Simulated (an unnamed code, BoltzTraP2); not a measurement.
## Carriers in CaTlH3 (invented, perovskite type)

Aim: where do the bands of CaTlH3 (invented, perovskite type) have their extrema, how heavy are electrons and holes, and what Seebeck coefficient follows?

Method: DFT PBEsol, scalar-relativistic, plane waves, PAW, in the unnamed code.

## (1) The structure

The structure is cubic, space group Pm-3m (No. 221). Conventional cell: a = 4.800 Å, b = 4.800 Å, c = 4.800 Å, α = 90.00°, β = 90.00°, γ = 90.00°. Nearest to Tl lie 12 H at 3.39 Å. Nearest to Ca lie 6 H at 2.40 Å. Nearest to H lie 2 Ca at 2.40 Å. Farther neighbours are not listed.

## (2) A first look on a coarse mesh

A coarse mesh with broad smearing shows cheaply whether there is a gap and how far the cell is from rest. The later settings follow from it.

input.yaml

```yaml
crystal:
  lattice:
    - [4.8, 0.0, 0.0]
    - [0.0, 4.8, 0.0]
    - [0.0, 0.0, 4.8]
  atoms:
    - { symbol: Tl, position: [0.0, 0.0, 0.0] }
    - { symbol: Ca, position: [0.5, 0.5, 0.5] }
    - { symbol: H, position: [0.5, 0.5, 0.0] }
    - { symbol: H, position: [0.5, 0.0, 0.5] }
    - { symbol: H, position: [0.0, 0.5, 0.5] }
kpoints:
  mp_grid: { grid: [4, 4, 4] }
hamiltonian:
  xc: pbesol
scf:
  occupations: { method: gaussian, width: 0.1 }
output:
  forces: true
  stress: true
  eigenvalues: true
```

Launch:

```sh
$ dft run input.yaml --threads 4 --pin off --max-ram 9216MiB --backend cpu --events-out ev --progress --plain --runs-dir out
```

Numbers of over 12 decimals in the logs are rounded to 6 here.

The program printed:

```text
Engine: dft, x86_64-unknown-linux-gnu
Pseudopotentials: kind: paw
Pseudopotential: Tl, paw, valence charge 13, recommended cutoff 420 eV (normal), Tl.paw
Pseudopotential: Ca, paw, valence charge 10, recommended cutoff 420 eV (normal), Ca.paw
Pseudopotential: H, paw, valence charge 1, recommended cutoff 420 eV (normal), H.paw
Functional definition: PBEsol
  exchange = pbesol_x
  correlation = pbesol_c
Crystal: 5 atoms, lattice volume = 110.592 Å³
Basis set: ecut = 420 eV, 2109 PW (Γ), exchange–correlation on 72×72×72 points (8 copies of the dense FFT grid, shifted against one another)
Bands: 18, of which v1, the nominal top of the filled ones, is band 13 counted from 1 (12 counted from 0)
Symmetry: 48 space group operations
Space group: Pm-3m (ITA 221), of the structure as read, at distance tolerance 4.8e-5 Å
k-points: 10 of 64
Non-local potential: Tl, projectors of the file, l = 0: 2, l = 1: 2, l = 2: 2, l = 3: 1
Non-local potential: Ca, projectors of the file, l = 0: 3, l = 1: 2, l = 2: 2
Non-local potential: H, projectors of the file, l = 0: 2, l = 1: 1
PAW form: soft (Blöchl's): semilocal exchange-correlation on the pseudo side does not see the compensation charge
PAW frozen core: Tl, regenerated for the run's functional, and the local potential with it (the file was generated under x = pbe(κ = 0.804, μ = 0.219515), c = pbe(β = 0.066725))
PAW frozen core: Ca, regenerated for the run's functional, and the local potential with it (the file was generated under x = pbe(κ = 0.804, μ = 0.219515), c = pbe(β = 0.066725))
PAW one-centre angular grid: Tl, 590 points (default); XC on 64 Gauss nodes
PAW one-centre angular grid: Ca, 110 points (default); XC on 64 Gauss nodes
PAW one-centre angular grid: H, 110 points (default); XC on 64 Gauss nodes
Initial density: superposition of atomic densities (neutral atoms: chi_scale 0, normalization atom), corrected by the library's trained network
Initial wavefunctions: pseudopotential atomic-orbital guess
Functional: x = pbesol(κ = 0.804, μ = 0.123457), c = pbesol(β = 0.046)
SCF iter   1: F=—  HF=-13136.099375 eV  |F-HF|=—  |Δ(HF+E_count)|=         —  Δρ=6.84e-3  dr2=5.70e-2  ethr=1.77e-3  ⟨swp⟩=6.5  Hψ=988  notcnv=0
preconditioner: auto → Resta (q_TF=auto, 2.143 Å⁻¹)  ε∞=3.0  [insulator: Δε(μ)=1.167 eV  Ē_g=10.712 eV  σ=0.100 eV  W_gap=1.00  n_scr=18 (ndim 8)  ℏωp=15.0 eV  f_vac=0.000  D(μ)=0.00/eV (n_scr^D=0)  ε∞_Penn≈3.0]
SCF iter   2: F=—  HF=-13136.084012 eV  |F-HF|=—  |Δ(HF+E_count)|=   1.54e-2  Δρ=2.50e-3  dr2=8.33e-3  ethr=2.19e-4  ⟨swp⟩=1.2  Hψ=262  notcnv=0
SCF iter   3: F=—  HF=-13136.081944 eV  |F-HF|=—  |Δ(HF+E_count)|=   2.07e-3  Δρ=3.25e-4  dr2=7.48e-5  ethr=3.21e-5  ⟨swp⟩=2.0  Hψ=200  notcnv=0  defer=1
SCF iter   4: F=—  HF=-13136.082069 eV  |F-HF|=—  |Δ(HF+E_count)|=   1.26e-4  Δρ=5.45e-5  dr2=4.74e-6  ethr=2.88e-7  ⟨swp⟩=3.0  Hψ=299  notcnv=0
SCF iter   5: F=—  HF=-13136.082072 eV  |F-HF|=—  |Δ(HF+E_count)|=   2.81e-6  Δρ=1.37e-5  dr2=1.82e-7  ethr=1.82e-8  ⟨swp⟩=2.0  Hψ=260  notcnv=0
SCF iter   6: F=-13136.082072 eV  HF=-13136.082072 eV  |F-HF|=2.18e-8  |Δ(HF+E_count)|=   2.21e-7  Δρ=3.44e-6  dr2=1.45e-8  ethr=3.85e-10  ⟨swp⟩=7.9  Hψ=930  notcnv=0
SCF 1 converged in 6 iterations: F = -13136.082072 eV  dr2 = 1.45e-8
  greatest PAW one-centre occupation: 0.995 electrons in one spin orbital (limit 2), on the Ca atom at site 1 (counted from 0), in its partial waves of l = 0
SCF converged after 6 iterations
Free energy (F): -13136.082072 eV
Harris-Foulkes:  -13136.082072 eV  (|F-HF|=2.18e-8)
Internal energy: -13136.082072 eV  (E = F + TS)
E sigma→0 (E₀):  -13136.082072 eV
Fermi energy:    2.574885 eV
--- Per-component energies (eV) ---
  E_band       = -273.131573
  E_kinetic    = 640.808697
  E_local      = -2120.287709  (includes V_loc(G=0)·N_el)
  E_nonlocal   = 387.651110
  E_hartree    = 748.202767
  E_xc         = -386.962444
  E_vxc        = -341.117966  (∫ρ·V_xc dr)
  E_paw        = -10853.282587  (= ΣΔE_a)
  E_vpaw       = -336.591028  (= ΣTr[D̂ρ^β])
  E_aug_tail   = -0.003165  (compensation charges beyond the density's cutoff)
  E_ewald      = -1552.365801
  E_core_change = 0.157059  (= ΣΔE_core)
  E_smearing   = -0.000000  (= −TS)
  E_closure    = -0.000000  (closes the sum)
  Σ components = -13136.082072   (vs F -13136.082072, Δ=0.00e0)
--- Forces (eV/Å), atoms counted from 1 ---
  atom   1  Tl    -0.00000000    -0.00000000    -0.00000000
  atom   2  Ca     0.00000000    -0.00000000     0.00000000
  atom   3  H     -0.00000000    -0.00000000    -0.00000000
  atom   4  H     -0.00000000    -0.00000000    -0.00000000
  atom   5  H      0.00000000    -0.00000000     0.00000000
  max |Σ_I F_I| component: 1.08e-28 eV/Å
--- Stress (GPa, compression-positive) ---
       -5.268130       0.000000       0.000000
        0.000000      -5.268130       0.000000
        0.000000       0.000000      -5.268130
  P = ⅓ Tr σ = -5.2681 GPa (-52.681 kbar)
--- Band table (eV; the first three rows and the last of 10) ---
  k-point 0: bands = [... 9 lower, -3.6784, 1.0708, 1.3248, 1.3248, 5.0523, 5.0523, 5.0523, 7.2807, ... 1 higher]
  k-point 1: bands = [... 9 lower, -3.3985, 0.2352, 1.3671, 1.5452, 5.1078, 5.1078, 5.7673, 7.3021, ... 1 higher]
  k-point 2: bands = [... 9 lower, -2.9986, -0.6371, 1.4112, 1.9240, 5.1471, 5.1471, 6.3243, 7.3240, ... 1 higher]
  k-point 9: bands = [... 9 lower, -2.2511, 1.4044, 1.4044, 1.4044, 3.2257, 3.2257, 3.2257, 6.3377, ... 1 higher]
```

The job ended after 0.8 s (4 threads of Intel Xeon Platinum 8375C at 2.90GHz (Ice Lake), shared host; peak memory 0.41 GiB).

A gap read on the k-mesh alone can miss the band edges.

Numbers from this step:

```yaml
free_energy: -13136.0821 eV
pressure: -5.268 GPa
energy_per_atom: -2627.2164 eV
volume_per_atom: 22.12 Å³
vbm_k: 0, 0, -0.5
cbm_k: -0.5, -0.5, -0.5
gap_on_the_ground_state_mesh: 1.302 eV
direct_gap_on_the_ground_state_mesh: 1.821 eV
```

The cell starts stretched (-5.3 GPa), and the mesh shows a gap of 1.30 eV.

## (3) Relaxation, k-mesh 6×6×6, smearing width 0.02 eV

Band edges move by tens of meV for each per cent of volume, so cell and ions are relaxed before anything is read from the bands.

input.yaml, the sections that differ from step 2:

```yaml
kpoints:
  mp_grid: { grid: [6, 6, 6] }
scf:
  occupations: { method: gaussian, width: 0.02 }
relax:
  adjacent_minimum: "off"
  f_tol: 0.005
  max_steps: 80
  cell: { stress_tol: 0.05 }
# crystal, hamiltonian, output: as in step 2
```

The program printed:

```text
[...]
Crystal: 5 atoms, lattice volume = 110.592 Å³
Basis set: ecut = 420 eV, 2109 PW (Γ), exchange–correlation on 72×72×72 points (8 copies of the dense FFT grid, shifted against one another)
Bands: 18, of which v1, the nominal top of the filled ones, is band 13 counted from 1 (12 counted from 0)
Symmetry: 48 space group operations
[...]
k-points: 20 of 216
[...]
SCF iter   1: F=—  HF=-13136.100773 eV  |F-HF|=—  |Δ(HF+E_count)|=         —  Δρ=6.91e-3  dr2=5.85e-2  ethr=1.77e-3  ⟨swp⟩=7.4  Hψ=2108  notcnv=0
[...]
SCF iter   6: F=-13136.083082 eV  HF=-13136.083082 eV  |F-HF|=2.26e-8  |Δ(HF+E_count)|=   1.97e-7  Δρ=3.54e-6  dr2=1.55e-8  ethr=3.85e-10  ⟨swp⟩=7.9  Hψ=1697  notcnv=0
SCF 1 converged in 6 iterations: F = -13136.083082 eV  dr2 = 1.55e-8
[...]
relax step   1: F+E_penalty+E_count = -13136.08308170 eV  Δ(F+E_penalty+E_count) = +0.000e0 eV  max|allowed force component| = 3.428e-28 eV/Å  Δτ_max = 0.0000 Å  P = -5.277 GPa  Ω = 110.592 Å³  (6 SCF iters, dr2 threshold 1.00e-7 eV, accepted)
Crystal: 5 atoms, lattice volume = 95.194 Å³
Basis set: ecut = 420 eV, 1863 PW (Γ), exchange–correlation on 72×72×72 points (8 copies of the dense FFT grid, shifted against one another)
[...]
iter 1 solved again at ethr=3.84e-4 eV; its pass at ethr=3.10e-3 eV (dr2=1.00e-1 eV) is discarded
[...]
SCF iter   6: F=-13136.530925 eV  HF=-13136.530925 eV  |F-HF|=5.46e-9  |Δ(HF+E_count)|=   7.32e-7  Δρ=4.50e-6  dr2=2.15e-8  ethr=1.92e-9  ⟨swp⟩=8.2  Hψ=1757  notcnv=0
SCF 2 converged in 6 iterations: F = -13136.530925 eV  dr2 = 2.15e-8
[...]
relax step   2: F+E_penalty+E_count = -13136.53092507 eV  Δ(F+E_penalty+E_count) = -4.478e-1 eV  max|allowed force component| = 4.257e-30 eV/Å  Δτ_max = 0.0000 Å  P = -3.698 GPa  Ω = 95.194 Å³  energy of the carried Pulay correction = +5.079e-3 eV  (6 SCF iters, dr2 threshold 5.00e-7 eV, accepted)
Crystal: 5 atoms, lattice volume = 81.295 Å³
Basis set: ecut = 420 eV, 1575 PW (Γ), exchange–correlation on 72×72×72 points (8 copies of the dense FFT grid, shifted against one another)
[...]
SCF iter   6: F=-13136.732617 eV  HF=-13136.732617 eV  |F-HF|=1.75e-9  |Δ(HF+E_count)|=   6.14e-7  Δρ=4.76e-6  dr2=2.23e-8  ethr=1.92e-9  ⟨swp⟩=7.7  Hψ=1664  notcnv=0
SCF 3 converged in 6 iterations: F = -13136.732617 eV  dr2 = 2.23e-8
relax step   3: F+E_penalty+E_count = -13136.73261657 eV  Δ(F+E_penalty+E_count) = -2.017e-1 eV  max|allowed force component| = 5.139e-30 eV/Å  Δτ_max = 0.0000 Å  P = -0.401 GPa  Ω = 81.295 Å³  energy of the carried Pulay correction = +1.037e-2 eV  (6 SCF iters, dr2 threshold 5.00e-7 eV, accepted)
[...]
relax step   4: F+E_penalty+E_count = -13136.73453087 eV  Δ(F+E_penalty+E_count) = -1.914e-3 eV  max|allowed force component| = 4.706e-29 eV/Å  Δτ_max = 0.0000 Å  P = +0.106 GPa  Ω = 79.880 Å³  energy of the carried Pulay correction = +1.095e-2 eV  (4 SCF iters, dr2 threshold 4.01e-7 eV, accepted)
[...]
relax step   5: F+E_penalty+E_count = -13136.73451122 eV  Δ(F+E_penalty+E_count) = +1.965e-5 eV  max|allowed force component| = 2.029e-29 eV/Å  Δτ_max = 0.0000 Å  P = +0.004 GPa  Ω = 80.156 Å³  energy of the carried Pulay correction = +1.083e-2 eV  (4 SCF iters, dr2 threshold 2.82e-8 eV, accepted)
[...]
relax step   6: F+E_penalty+E_count = -13136.72936520 eV  Δ(F+E_penalty+E_count) = +5.146e-3 eV  max|allowed force component| = 3.029e-29 eV/Å  Δτ_max = 0.0000 Å  P = -0.054 GPa  Ω = 80.156 Å³  stress off target by 5.42e-2 GPa  SCF on the basis re-selected at this cell (its energy is not comparable with the rows above)  (5 SCF iters)
[...]
relax step   7: F+E_penalty+E_count = -13136.72945819 eV  Δ(F+E_penalty+E_count) = -9.299e-5 eV  max|allowed force component| = 1.182e-29 eV/Å  Δτ_max = 0.0000 Å  P = +0.000 GPa  Ω = 80.009 Å³  energy of the carried Pulay correction = +6.820e-5 eV  (4 SCF iters, dr2 threshold 7.33e-9 eV, accepted)
[...]
SCF iter   5: F=-13136.729421 eV  HF=-13136.729421 eV  |F-HF|=9.09e-12  |Δ(HF+E_count)|=  7.28e-12  Δρ=1.48e-7  dr2=7.01e-12  ethr=1.00e-12  ⟨swp⟩=4.0  Hψ=1031  notcnv=0
SCF 8 converged in 5 iterations: F = -13136.729421 eV  dr2 = 7.01e-12
relax step   8: F+E_penalty+E_count = -13136.72942135 eV  Δ(F+E_penalty+E_count) = +3.685e-5 eV  max|allowed force component| = 4.204e-30 eV/Å  Δτ_max = 0.0000 Å  P = -0.000 GPa  Ω = 80.009 Å³  stress off target by 3.68e-4 GPa  SCF on the basis re-selected at this cell (its energy is not comparable with the rows above)  (5 SCF iters)
[...]
SCF converged after 5 iterations
Free energy (F): -13136.729421 eV
[...]
Internal energy: -13136.729421 eV  (E = F + TS)
E sigma→0 (E₀):  -13136.729421 eV
Fermi energy:    5.092914 eV
[...]
--- Stress (GPa, compression-positive) ---
       -0.000368      -0.000000      -0.000000
       -0.000000      -0.000368      -0.000000
       -0.000000      -0.000000      -0.000368
  P = ⅓ Tr σ = -0.0004 GPa (-0.004 kbar)
--- Band table (eV; the first three rows and the last of 20) ---
  k-point 0: bands = [... 9 lower, -2.2052, 3.2700, 3.2700, 4.5673, 7.9580, 7.9580, 7.9580, 10.5076, ... 1 higher]
  k-point 1: bands = [... 9 lower, -1.9866, 2.9427, 3.2892, 4.2804, 7.9331, 7.9331, 8.6197, 10.5151, ... 1 higher]
  k-point 2: bands = [... 9 lower, -1.3843, 1.6948, 3.3291, 4.6540, 7.8645, 7.8645, 9.4572, 10.5302, ... 1 higher]
  k-point 19: bands = [... 9 lower, 0.7521, 3.8154, 3.8154, 3.8154, 5.1850, 5.1850, 5.1850, 10.2119, ... 1 higher]
--- Relaxed structure (6 steps of the walk, 6 accepted, 2 SCFs on fresh bases) ---
  F+E_penalty+E_count = -13136.72942135 eV   max|allowed force component| = 4.204e-30 eV/Å   (the final SCF, on the basis selected at the relaxed cell)
  cell:  # Å, volume = 80.0093 Å³
    - [4.309036, 0, 0]
    - [0, 4.309036, 0]
    - [0, 0, 4.309036]
  atoms:
    - { symbol: Tl, position: [0, 0, 0] }
    - { symbol: Ca, position: [0.5, 0.5, 0.5] }
    - { symbol: H, position: [0.5, 0.5, 0] }
    - { symbol: H, position: [0.5, 0, 0.5] }
    - { symbol: H, position: [0, 0.5, 0.5] }
```

Run time: 6 s. Hardware: 4 threads; peak memory 0.47 GiB.

Step by step:

| step | energy less that of the first step (eV) | largest force component (eV/Å) | pressure (GPa) | volume (Å³) |
| --- | --- | --- | --- | --- |
| 1 | 0.0000 | 0.0000 | -5.28 | 110.59 |
| 2 | -0.4478 | 0.0000 | -3.70 | 95.19 |
| 3 | -0.6495 | 0.0000 | -0.40 | 81.30 |
| 4 | -0.6514 | 0.0000 | 0.11 | 79.88 |
| 5 | -0.6514 | 0.0000 | 0.00 | 80.16 |
| 6* | -0.6463 | 0.0000 | -0.05 | 80.16 |
| 7 | -0.6464 | 0.0000 | 0.00 | 80.01 |
| 8* | -0.6463 | 0.0000 | 0.00 | 80.01 |

Relaxation steps marked * repeat the geometry before them on a plane-wave basis chosen anew for their cell, so energy and pressure can jump there.

Forces are held to the 48 operations that the run works with; a distortion that breaks them can't arise in this run.

| conventional cell, symmetrised | before | after | change |
| --- | --- | --- | --- |
| a (Å) | 4.800 | 4.309 | -10.2 % |
| b (Å) | 4.800 | 4.309 | -10.2 % |
| c (Å) | 4.800 | 4.309 | -10.2 % |
| volume (Å³/atom) | 22.12 | 16.00 | -27.7 % |

Final coordinates:

```xyz
5
Lattice="4.3090 0.0000 0.0000 0.0000 4.3090 0.0000 0.0000 0.0000 4.3090" Properties=species:S:1:pos:R:3 pbc="T T T"
Tl    0.0000    0.0000    0.0000
Ca    2.1545    2.1545    2.1545
H     2.1545    2.1545    0.0000
H     2.1545    0.0000    2.1545
H     0.0000    2.1545    2.1545
```

This step gave:

```yaml
free_energy: -13136.7294 eV
pressure: -3.68e-4 GPa
energy_per_atom: -2627.3459 eV
volume_per_atom: 16.00 Å³
gap_on_the_ground_state_mesh: 0.1842 eV
direct_gap_on_the_ground_state_mesh: 1.370 eV
```

The relaxation ends with a pressure of 0.00 GPa.

## (4) Relaxation, k-mesh 8×8×8, smearing width 0.01 eV

This relaxation starts from the cell in which the run before ended, with a plane-wave basis chosen for that cell.

input.yaml

```yaml
crystal:
  lattice:
    - [4.3090358713, 0.0, 0.0]
    - [0.0, 4.3090358713, 0.0]
    - [0.0, 0.0, 4.3090358713]
  atoms:
    - { symbol: Tl, position: [0.0, 0.0, 0.0] }
    - { symbol: Ca, position: [0.5, 0.5, 0.5] }
    - { symbol: H, position: [0.5, 0.5, 0.0] }
    - { symbol: H, position: [0.5, 0.0, 0.5] }
    - { symbol: H, position: [0.0, 0.5, 0.5] }
kpoints:
  mp_grid: { grid: [8, 8, 8] }
hamiltonian:
  xc: pbesol
scf:
  occupations: { method: gaussian, width: 0.01 }
output:
  forces: true
  stress: true
  eigenvalues: true
  write_density: true
  write_potential: true
  elf: true
  volumetric_format: npy
relax:
  adjacent_minimum: "off"
  f_tol: 0.005
  max_steps: 80
  cell: { stress_tol: 0.05 }
```

The program printed:

```text
[...]
Crystal: 5 atoms, lattice volume = 80.009 Å³
Basis set: ecut = 420 eV, 1551 PW (Γ), exchange–correlation on 60×60×60 points (8 copies of the dense FFT grid, shifted against one another)
Bands: 18, of which v1, the nominal top of the filled ones, is band 13 counted from 1 (12 counted from 0)
Symmetry: 48 space group operations
[...]
k-points: 35 of 512
[...]
--- Relaxed structure (1 steps of the walk, 1 accepted, 1 SCFs on fresh bases) ---
[...]
cell:  # Å, volume = 80.0093 Å³
    - [4.3090358713, 0.0, 0.0]
    - [0.0, 4.3090358713, 0.0]
    - [0.0, 0.0, 4.3090358713]
  atoms:
    - { symbol: Tl, position: [0.0, 0.0, 0.0] }
    - { symbol: Ca, position: [0.5, 0.5, 0.5] }
    - { symbol: H, position: [0.5, 0.5, 0.0] }
    - { symbol: H, position: [0.5, 0.0, 0.5] }
    - { symbol: H, position: [0.0, 0.5, 0.5] }
[key lines of the parts left out:]
SCF converged after 4 iterations
Free energy (F): -13136.729850 eV
Fermi energy:    5.092674 eV
P = ⅓ Tr σ = -0.0071 GPa (-0.071 kbar)
```

It took 2 s on 4 threads; peak memory 0.43 GiB.

Little changed from the start: no atom moved by 0.005 Å and no cell edge by 0.1 %.

This step gave:

```yaml
free_energy: -13136.7298 eV
pressure: -0.007069 GPa
energy_per_atom: -2627.3460 eV
gap_on_the_ground_state_mesh: 0.1847 eV
```

For the gap on the ground-state mesh, step 3 gave 0.184 eV; this run, with k-mesh 8×8×8 and smearing width 0.01 eV, gives 0.185 eV.

## (5) Tight relaxation

The runs that follow take small differences, which need a base closer to rest than an ordinary relaxation gives.

input.yaml: that of step 4 with these lines changed.

```diff
@@ -21,10 +21,6 @@
   eigenvalues: true
-  write_density: true
-  write_potential: true
-  elf: true
-  volumetric_format: npy
 relax:
   adjacent_minimum: "off"
-  f_tol: 0.005
-  max_steps: 80
-  cell: { stress_tol: 0.05 }
+  f_tol: 0.001
+  max_steps: 60
+  cell: { stress_tol: 0.01 }
```

The program printed:

```text
[...]
Crystal: 5 atoms, lattice volume = 80.009 Å³
Basis set: ecut = 420 eV, 1551 PW (Γ), exchange–correlation on 60×60×60 points (8 copies of the dense FFT grid, shifted against one another)
Bands: 18, of which v1, the nominal top of the filled ones, is band 13 counted from 1 (12 counted from 0)
Symmetry: 48 space group operations
[...]
k-points: 35 of 512
[...]
--- Relaxed structure (1 steps of the walk, 1 accepted, 1 SCFs on fresh bases) ---
[...]
cell:  # Å, volume = 80.0093 Å³
    - [4.3090358713, 0.0, 0.0]
    - [0.0, 4.3090358713, 0.0]
    - [0.0, 0.0, 4.3090358713]
  atoms:
    - { symbol: Tl, position: [0.0, 0.0, 0.0] }
    - { symbol: Ca, position: [0.5, 0.5, 0.5] }
    - { symbol: H, position: [0.5, 0.5, 0.0] }
    - { symbol: H, position: [0.5, 0.0, 0.5] }
    - { symbol: H, position: [0.0, 0.5, 0.5] }
[key lines of the parts left out:]
SCF converged after 5 iterations
Free energy (F): -13136.729850 eV
Fermi energy:    5.092674 eV
P = ⅓ Tr σ = -0.0071 GPa (-0.071 kbar)
```

Wall time 1.8 s (4 threads); peak memory 0.45 GiB.

Little changed from the start: no atom moved by 0.005 Å and no cell edge by 0.1 %.

[end of part 1 of 3]

[Launcher and loader lines and one remark on files are left out of these logs.]

[Logs are printed without paths, hosts, clocks, repeated set-up lines and the standing remarks that a program may print on its own settings, such as how far it seeks lower states.]

[Hosts, paths, dates, database ids (printed as entryN), source tags and the programs' standing remarks are cut or masked in the printed files.]
